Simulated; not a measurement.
# Simulated STM of 1 layer of CaS on Ag(100), part 3 of 3

Wanted: filled- and empty-state images of 1 layer of CaS on Ag(100).

Plane-wave DFT, PBE-D3(BJ), built-in PAW (the session's first sound run).

So far, work function, upper face (eV): step 2 (relaxation) 3.28; step 3 (band densities for the images) 3.24.

## Step 4: Varying the input

Level of this step: plane-wave DFT, PBE-D3(BJ), built-in PAW; Tersoff-Hamann images.

A run with a changed input: it repeats the earlier run that gave the images with kpoints.mp_grid.grid from [16, 16, 1] to [4, 4, 1]; its output block differs too.

Input file input.yaml:

```yaml
crystal:
  lattice:
    - [4.02343758, 0.0, 0.0]
    - [0.0, 4.02343758, 0.0]
    - [0.0, 0.0, 25.735]
  atoms:
    - { symbol: Ag, position: [0.0, 0.5, 0.330289489] }
    - { symbol: Ag, position: [0.5, 0.0, 0.330289489] }
    - { symbol: Ag, position: [0.0, 0.0, 0.4097532543] }
    - { symbol: Ag, position: [0.5, 0.5, 0.4097532543] }
    - { symbol: Ag, position: [0.0, 0.5, 0.4905607797] }
    - { symbol: Ag, position: [0.5, 0.0, 0.4905607797] }
    - { symbol: Ag, position: [0.0, 0.0, 0.5649858168] }
    - { symbol: Ag, position: [0.5, 0.5, 0.5813486771] }
    - { symbol: S, position: [0.5, 0.5, 0.6843500885] }
    - { symbol: Ca, position: [0.0, 0.0, 0.6786805727] }
kpoints:
  mp_grid: { grid: [4, 4, 1] }
hamiltonian:
  xc: pbe
  dispersion: d3bj
scf:
  occupations: { method: fermi_dirac, width: 0.05 }
  convergence: { dr2_threshold: 1.0e-09 }
  n_extra_bands: 22
efield:
  axis: 3
  dipole_correction: true
  ramp_position: 0.97
  ramp_width: 0.06
output:
  band_densities: [{ e_range: [-0.5, 0] }, { e_range: [0, 0.5] }]
  write_potential: true
  write_density: true
  volumetric_format: npy
```

Run with:

```console
$ dft run input.yaml --threads 4 --pin off --max-ram 6144MiB --backend cpu --events-out ev --progress --plain --runs-dir out
```

Numbers of over 12 decimals in the logs are rounded to 6 here.

The log of the run:

```text
[...]
Crystal: 10 atoms, lattice volume = 416.599 Å³
Basis set: ecut = 420 eV, 8175 PW (Γ)
Bands: 106, of which v1, the nominal top of the filled ones, is band 84 counted from 1 (83 counted from 0)
Symmetry: 8 space group operations
[...]
k-points: 6 of 16
[...]
SCF iter   1: F=—  HF=-63449.623124 eV  |F-HF|=—  |Δ(HF+E_count)|=         —  Δρ=1.69e-3  dr2=2.48e-1  ethr=1.77e-3  p=0.063 e·Å  D=2.72e-2 V/Å  ΔV_dip=-0.70 eV  dr2_dipole=1.35e-1  V_vac-E_F(+/−)=3.41/4.11 eV  ⟨swp⟩=8.2  Hψ=2798  notcnv=0  defer=45
[...]
SCF iter  11: F=-63449.620444 eV  HF=-63449.620444 eV  |F-HF|=8.00e-11  |Δ(HF+E_count)|=   1.56e-9  Δρ=2.57e-7  dr2=2.87e-10  ethr=1.00e-12  p=0.079 e·Å  D=3.42e-2 V/Å  ΔV_dip=-0.88 eV  dr2_dipole=2.09e-11  V_vac-E_F(+/−)=3.29/4.17 eV  ⟨swp⟩=14.0  Hψ=2435  notcnv=0
SCF 1 converged in 11 iterations: F = -63449.620444 eV  dr2 = 2.87e-10
[...]
SCF converged after 11 iterations
Free energy (F): -63449.620444 eV
[...]
Internal energy: -63449.597207 eV  (E = F + TS)
E sigma→0 (E₀):  -63449.608825 eV
Entropy (-TS):   -0.023237 eV (-2.324 meV/atom)
Fermi energy:    4.473721 eV
Dipole field:    D = 0.034213 V/Å  (p = 0.078768 e·Å, saw-weighted, corrected)
Work function:   Φ+ = 3.2915 eV   Φ− = 4.1720 eV
[...]
--- Band table (eV; the first three rows and the last of 6) ---
  k-point 0: bands = [... 80 lower, 2.4023, 2.6965, 2.6965, 4.4100, 5.5885, 5.9486, 6.8680, 6.8680, ... 18 higher]
  k-point 1: bands = [... 80 lower, 1.8940, 2.3545, 3.1340, 4.1630, 5.0230, 5.7029, 6.5366, 6.9849, ... 18 higher]
  k-point 2: bands = [... 80 lower, 1.9709, 2.0775, 2.6670, 3.0773, 4.2516, 4.9580, 6.5183, 7.3969, ... 18 higher]
  k-point 5: bands = [... 80 lower, 3.8220, 4.0680, 4.0680, 4.2668, 4.3988, 4.3988, 4.5459, 4.5713, ... 18 higher]
--- Band densities, each state counted as filled ---
  window                                       electrons  max residual (eV)  cut levels
  e_range: [-0.5, 0]                            1.500000             3.4e-6           0
  e_range: [0, 0.5]                             1.000000             2.0e-5           0
```

Wall time 11 s (4 threads of Intel Xeon Platinum 8375C at 2.90GHz (Ice Lake), shared host); peak memory 1.1 GiB; 34 s of CPU time.

| quantity | this run | earlier run | difference |
| --- | --- | --- | --- |
| work function, upper face (eV) | 3.292 | 3.241 | 0.051 |
| work function, lower face (eV) | 4.172 | 4.206 | -0.034 |
| dipole along the normal (e·Å) | 0.07877 | 0.08638 | -0.0076 |
| decay constant at -0.5 V (Å⁻¹) | 0.8579 | 1.046 | -0.19 |
| corrugation at -0.5 V, setpoint from 2.5 Å (Å) | 0.03918 | 0.7751 | -0.74 |
| decay constant at +0.5 V (Å⁻¹) | 1.089 | 0.8328 | 0.26 |
| corrugation at +0.5 V, setpoint from 2.5 Å (Å) | 0.9099 | 0.1878 | 0.72 |

What moves beyond 0.01 in its unit (for the dipole 0.5 % and 5e-5 e·Å, for corrugations under 0.1 Å a tenth of their size): corrugation at -0.5 V, setpoint from 2.5 Å (-0.736 Å), corrugation at +0.5 V, setpoint from 2.5 Å (+0.722 Å), decay constant at +0.5 V (+0.256 Å⁻¹), decay constant at -0.5 V (-0.189 Å⁻¹) and dipole along the normal (-0.00761 e·Å), among others.

The change shows in the results, which are not taken further.

## Step 5: A changed input: magnetization = {"spin_polarized": true}

This step: plane-wave DFT, PBE-D3(BJ), built-in PAW; Tersoff-Hamann images, but for the change named below.

Another changed input: it repeats the earlier run that gave the images with magnetization to spin_polarized: true; its output block differs too.

input.yaml, as its differences from that of step 4:

```diff
@@ -17,3 +17,3 @@
 kpoints:
-  mp_grid: { grid: [4, 4, 1] }
+  mp_grid: { grid: [16, 16, 1] }
 hamiltonian:
@@ -35 +35,3 @@
   volumetric_format: npy
+magnetization:
+  spin_polarized: true
```

The log of the run:

```text
[...]
Crystal: 10 atoms, lattice volume = 416.599 Å³
Basis set: ecut = 420 eV, 8175 PW (Γ)
Bands: 106, of which v1, the nominal top of the filled ones, is band 84 counted from 1 (83 counted from 0)
Symmetry: 8 space group operations
[...]
k-points: 45 of 256
[...]
SCF iter   1: F=—  HF=-63452.383704 eV  |F-HF|=—  |Δ(HF+E_count)|=         —  Δρ=2.09e-2 (↑2.09e-2 ↓2.09e-2)  dr2=1.30e1  dr2_m=0.00e0  M=0.000 μB ∫|m|=0.000 μB  β_m=0.30  ethr=3.10e-3  p=-0.000 e·Å  D=-1.68e-7 V/Å  ΔV_dip=0.00 eV  dr2_dipole=1.66e0  V_vac-E_F(+/−)=4.81/4.81 eV  ⟨swp⟩=9.8  Hψ=22331  notcnv=0  defer=283
[...]
spin=Collinear: LDOS preconditioning applied to the charge; magnetization (m = ρ↑ − ρ↓) channel mixes plain (no charge-response kernel on spin).
SCF iter   2: F=—  HF=-63450.219459 eV  |F-HF|=—  |Δ(HF+E_count)|=    2.16e0  Δρ=8.32e-3 (↑8.32e-3 ↓8.32e-3)  dr2=3.79e0  dr2_m=0.00e0  M=0.000 μB ∫|m|=0.000 μB  β_m=0.39  ethr=3.10e-3  p=0.041 e·Å  D=1.78e-2 V/Å  ΔV_dip=-0.46 eV  dr2_dipole=9.24e-1  V_vac-E_F(+/−)=4.25/4.71 eV  ⟨swp⟩=2.1  Hψ=7966  notcnv=0  defer=551
density mixer auto → msr1: a metal under ldos (density of states about μ 0.41 of a free-electron gas's, 106 screened modes)
SCF iter   3: F=—  HF=-63446.874237 eV  |F-HF|=—  |Δ(HF+E_count)|=    3.35e0  Δρ=9.83e-3 (↑8.26e-3 ↓9.83e-3)  dr2=1.71e0  dr2_m=2.57e-1  M=3.780 μB ∫|m|=3.780 μB  ethr=2.25e-3  p=0.076 e·Å  D=3.28e-2 V/Å  ΔV_dip=-0.84 eV  dr2_dipole=4.60e-1  V_vac-E_F(+/−)=3.81/4.66 eV  ⟨swp⟩=2.2  Hψ=6819  notcnv=0  defer=554
[...]
SCF iter  14: F=-63449.655324 eV  HF=-63449.655324 eV  |F-HF|=3.93e-10  |Δ(HF+E_count)|=   1.87e-9  Δρ=1.42e-7 (↑1.42e-7 ↓1.42e-7)  dr2=3.33e-10  dr2_m=0.00e0  M=0.000 μB ∫|m|=0.000 μB  ethr=1.00e-12  p=0.086 e·Å  D=3.75e-2 V/Å  ΔV_dip=-0.97 eV  dr2_dipole=2.55e-12  V_vac-E_F(+/−)=3.24/4.21 eV  ⟨swp⟩=13.8  Hψ=25202  notcnv=0
SCF 1 converged in 14 iterations: F = -63449.655324 eV  dr2 = 3.33e-10
[...]
SCF converged after 14 iterations
Magnetization: 0.0000 μB (84.0000 up, 84.0000 down)
Absolute magnetization: 0.0000 μB (∫|ρ↑−ρ↓|)
[...]
Per-site moments (μB) at R_I (Å): [(0.0, 1.173562), (0.0, 1.173562), (0.0, 1.173562), (0.0, 1.173562), (0.0, 1.145792), (0.0, 1.145792), (0.0, 1.145792), (0.0, 1.093431), (0.0, 1.093431), (0.0, 1.175105)]
Free energy (F): -63449.655324 eV
[...]
Internal energy: -63449.634720 eV  (E = F + TS)
E sigma→0 (E₀):  -63449.645022 eV
Entropy (-TS):   -0.020604 eV (-2.060 meV/atom)
Fermi energy:    4.464687 eV
Dipole field:    D = 0.037516 V/Å  (p = 0.086373 e·Å, saw-weighted, corrected)
Work function:   Φ+ = 3.2410 eV   Φ− = 4.2065 eV
[...]
--- Band table (eV; the first three rows and the last of 90) ---
  k-point 0 ↑: bands = [... 80 lower, 2.4163, 2.6821, 2.6821, 4.4413, 5.6025, 5.9292, 6.8805, 6.8805, ... 18 higher]
  k-point 1 ↑: bands = [... 80 lower, 2.4830, 2.5762, 2.6532, 4.4920, 5.6763, 6.0225, 6.6059, 6.9739, ... 18 higher]
  k-point 2 ↑: bands = [... 80 lower, 2.2697, 2.5737, 2.6839, 4.6302, 5.8776, 5.9229, 6.2717, 7.1526, ... 18 higher]
  k-point 44 ↓: bands = [... 80 lower, 3.8266, 4.1032, 4.1032, 4.2711, 4.3924, 4.3924, 4.6157, 4.6400, ... 18 higher]
--- Band densities, each state counted as filled ---
  window                                       electrons  max residual (eV)  cut levels
  e_range: [-0.5, 0]                 0.656250 + 0.656250             2.7e-6           0
  e_range: [0, 0.5]                  0.632812 + 0.632812             1.8e-5           0
```

Wall time 1.8 min (4 threads); peak memory 3.7 GiB; 6.6 min of CPU time.

This step gave:

| Item | Value |
| --- | --- |
| dipole along the normal | 0.08637 e·Å |
| corrugation at -0.5 V, setpoint from 2.5 Å, polarised tip | 0.7751 Å |
| decay constant at +0.5 V | 0.8329 Å⁻¹ |
| corrugation at +0.5 V, setpoint from 2.5 Å, polarised tip | 0.1878 Å |

Tip height over the top atom over a1 and a2. Constant current at the density 1.108e-04 e/Å^3, sample bias -0.5 V.

Ten even steps from '_' (2.09 Å) to '@' (2.87 Å):
```
________________......::::::::::::......______________
______________....::::::::----::::::::....____________
__________....::::--------====--------::::....________
________....::::----======++++======----::::....______
______....::----====++++++++++++++++====----::....____
______..::----==++++****************++++==----::..____
____..::::--==++****################****++==--::::..__
__....::--==++****####%%%%%%%%%%%%####****++==--::....
....::----==++**####%%%%%%%%%%%%%%%%####**++==----::..
....::--==++**####%%%%@@@@@@@@@@@@%%%%####**++==--::..
..::::--==++**##%%%%@@@@@@@@@@@@@@@@%%%%##**++==--::::
::::::--==++**##%%%%@@@@@@@@@@@@@@@@%%%%##**++==--::::
::::--==++++**##%%%%@@@@@@@@@@@@@@@@%%%%##**++++==--::
::::--==++++**##%%%%@@@@@@@@@@@@@@@@%%%%##**++++==--::
::::::--==++**##%%%%@@@@@@@@@@@@@@@@%%%%##**++==--::::
..::::--==++**##%%%%@@@@@@@@@@@@@@@@%%%%##**++==--::::
....::--==++**####%%%%@@@@@@@@@@@@%%%%####**++==--::..
....::----==++**####%%%%%%%%%%%%%%%%####**++==----::..
__....::--==++****####%%%%%%%%%%%%####****++==--::....
____..::::--==++****################****++==--::::..__
______..::----==++++****************++++==----::..____
______....::----====++++++++++++++++====----::....____
________....::::----======++++======----::::....______
__________....::::--------====--------::::....________
______________....::::::::----::::::::....____________
________________......::::::::::::......______________
__________________......::::::::......________________
```
Columns: a1 from 0 to 0.963; rows upwards: a2 from 0 to 0.963.

Tip height over the top atom over a1 and a2. Constant current at the density 4.048e-04 e/Å^3, sample bias +0.5 V.

Ten even steps from '_' (2.41 Å) to '@' (2.60 Å):
```
******++++==----::....____________....::----==++++****
****++++++==----::::....________....::::----==++++++**
++++++++====----::::::............::::::----====++++++
++++++========------::::::::::::::::------========++++
==============----------------------------============
--------========================================------
------------======++++++++****++++++++======----------
::::::::----====++++******####******++++====----::::::
....::::----==++++**################**++++==----::::..
......::::--==++**####%%%%%%%%%%%%####**++==--::::....
____....::--==++**##%%%%@@@@@@@@%%%%##**++==--::....__
______..::--==++**##%%@@@@@@@@@@@@%%##**++==--::..____
______..::--==**####%%@@@@@@@@@@@@%%####**==--::..____
______..::--==**####%%@@@@@@@@@@@@%%####**==--::..____
______..::--==++**##%%@@@@@@@@@@@@%%##**++==--::..____
____....::--==++**##%%%%@@@@@@@@%%%%##**++==--::....__
......::::--==++**####%%%%%%%%%%%%####**++==--::::....
....::::----==++++**################**++++==----::::..
::::::::----====++++******####******++++====----::::::
------------======++++++++****++++++++======----------
--------========================================------
==============----------------------------============
++++++========------::::::::::::::::------========++++
++++++++====----::::::............::::::----====++++++
****++++++==----::::....________....::::----==++++++**
******++++==----::....____________....::----==++++****
******++++==----::....____________....::----==++++****
```
Columns: a1 from 0 to 0.963; rows upwards: a2 from 0 to 0.963.

| quantity | this run | earlier run | difference |
| --- | --- | --- | --- |
| work function, upper face (eV) | 3.241 | 3.241 | 1.9e-5 |
| work function, lower face (eV) | 4.206 | 4.206 | -1.8e-5 |
| dipole along the normal (e·Å) | 0.08637 | 0.08638 | -3.3e-6 |
| decay constant at -0.5 V (Å⁻¹) | 1.046 | 1.046 | 6.5e-6 |
| corrugation at -0.5 V, setpoint from 2.5 Å (Å) | 0.7751 | 0.7751 | 8.5e-7 |
| decay constant at +0.5 V (Å⁻¹) | 0.8329 | 0.8328 | 1.2e-5 |
| corrugation at +0.5 V, setpoint from 2.5 Å (Å) | 0.1878 | 0.1878 | 1.4e-6 |

Nothing in the table moves by 0.01 in its unit (for the dipole 0.5 % and 5e-5 e·Å). The run took 14 SCF cycles against 10.

## Step 6: What came out

* work function: 3.24 eV
* filled states, sample bias -0.1 V, setpoint the mean density at 2.5 Å: corrugation 0.54 Å, highest over S
* filled states, sample bias -0.1 V, setpoint the mean density at 4 Å: corrugation 0.23 Å, highest over S
* filled states, sample bias -0.5 V, setpoint the mean density at 2.5 Å: corrugation 0.78 Å, highest over S
* filled states, sample bias -0.5 V, setpoint the mean density at 4 Å: corrugation 0.48 Å, highest over S
* filled states, sample bias -1 V, setpoint the mean density at 2.5 Å: corrugation 0.78 Å, highest over S
* filled states, sample bias -1 V, setpoint the mean density at 4 Å: corrugation 0.48 Å, highest over S
* empty states, sample bias +0.1 V, setpoint the mean density at 2.5 Å: corrugation 0.15 Å, highest over S
* empty states, sample bias +0.1 V, setpoint the mean density at 4 Å: corrugation 0.023 Å, highest over S
* empty states, sample bias +0.5 V, setpoint the mean density at 2.5 Å: corrugation 0.19 Å, highest over S
* empty states, sample bias +0.5 V, setpoint the mean density at 4 Å: corrugation 0.035 Å, highest over S
* empty states, sample bias +1 V, setpoint the mean density at 2.5 Å: corrugation 0.26 Å, highest over S
* empty states, sample bias +1 V, setpoint the mean density at 4 Å: corrugation 0.062 Å, highest over S

**Reading.** The bright spots lie over S in the filled states and over S in the empty states, with corrugations from 0.023 to 0.78 Å. Between 3 and 5 Å the density falls as exp(−2κz) with κ from 0.83 to 1.08 Å⁻¹, so the current drops by a factor of 5.3 to 8.8 per ångström. Windows of 0.1 eV or less hold few states of the mesh, so their images are sensitive to sampling. The Tersoff-Hamann model takes an s-wave tip and leaves out forces between tip and sample. Images nearer than 3 Å are at the edge of what it can describe. The metal is strained in the plane to fit the layer, and one registry was run. Spin-orbit coupling is left out, which matters for the bands of elements this heavy.

[Logs are printed without paths, hosts, clocks, repeated set-up lines and the standing remarks that a program may print on its own settings, such as how far it seeks lower states.]

[Hosts, paths, dates, database ids (printed as entryN), source tags and the programs' standing remarks are cut or masked in the printed files.]
